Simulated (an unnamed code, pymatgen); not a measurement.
# Powder indexing, worked

Radiation: neutrons of λ = 1.1545 Å (absorption by B left out). One phase. Its formula is TiFe3B. Its calculated density is 7.15 g/cm³.

Calculated pattern (pymatgen): kinematic powder neutron diffraction, constant wavelength, bound coherent scattering lengths of natural elements, Lorentz factor 1/(sin² θ cos θ), nuclear scattering alone, isotropic B of 0.87 Å² (Fe), 1.11 Å² (Ti) and 1.7 Å² (B). Listed are lines of intensity 0.1 or more between 1° and 50°.

2θ in degrees (relative intensity): 17.731 (100), 25.178 (18), 30.964 (52), 35.906 (65), 40.317 (71), 44.359 (12)

Find the lattice, the cell and the symmetry.

Take 1/d² = (2 sin θ/λ)² for each line. The values are whole multiples N of one number, 0.071281 Å⁻², so the metric is cubic with N = h² + k² + l².

```
2θ (°)  1/d² (Å⁻²)  N  hkl  a = d√N (Å)
17.731     0.07128  1  100       3.7456
25.178     0.14256  2  110       3.7455
30.964     0.21384  3  111       3.7456
35.906     0.28513  4  200       3.7455
40.317     0.35641  5  210       3.7455
44.359     0.42769  6  211       3.7455
```

Cell: a = 3.7455 Å; volume 52.5 Å³.

In the true structure no condition holds for general hkl: the lattice is primitive. The space group sets no further condition on zones or rows. Absences alone leave P23, Pm-3, P432, P-43m and Pm-3m; intensities must choose among them.

Z = ρV/(1.6605 M) = 7.15 × 52.5/(1.6605 × 226.21) = 1.00, so Z = 1.

The structure behind the pattern is TiFe₃B in Pm-3m (no. 221):

| site | atom | x | y | z |
| --- | --- | --- | --- | --- |
| 3c | Fe | 1/2 | 0 | 1/2 |
| 1a | Ti | 0 | 0 | 0 |
| 1b | B | 1/2 | 1/2 | 1/2 |

A made-up structure: cell and coordinates come from a PBEsol relaxation of a made-up starting structure.

Run times and hardware (TiFe3B), all on 4 threads of Arm Neoverse V1, shared host:

| program | run | level | atoms | k-mesh | cutoff | wall time |
| --- | --- | --- | --- | --- | --- | --- |
| pymatgen | neutron powder pattern | – | – | – | – | 1.4 s |
| unnamed code | cell relaxation | PBEsol, spin-polarised | 5 | 8×8×6 | 420 eV | 3 min |

[Logs are printed without paths, hosts, clocks, repeated set-up lines and the standing remarks that a program may print on its own settings, such as how far it seeks lower states.]

[A formula made up here can match a known compound.]
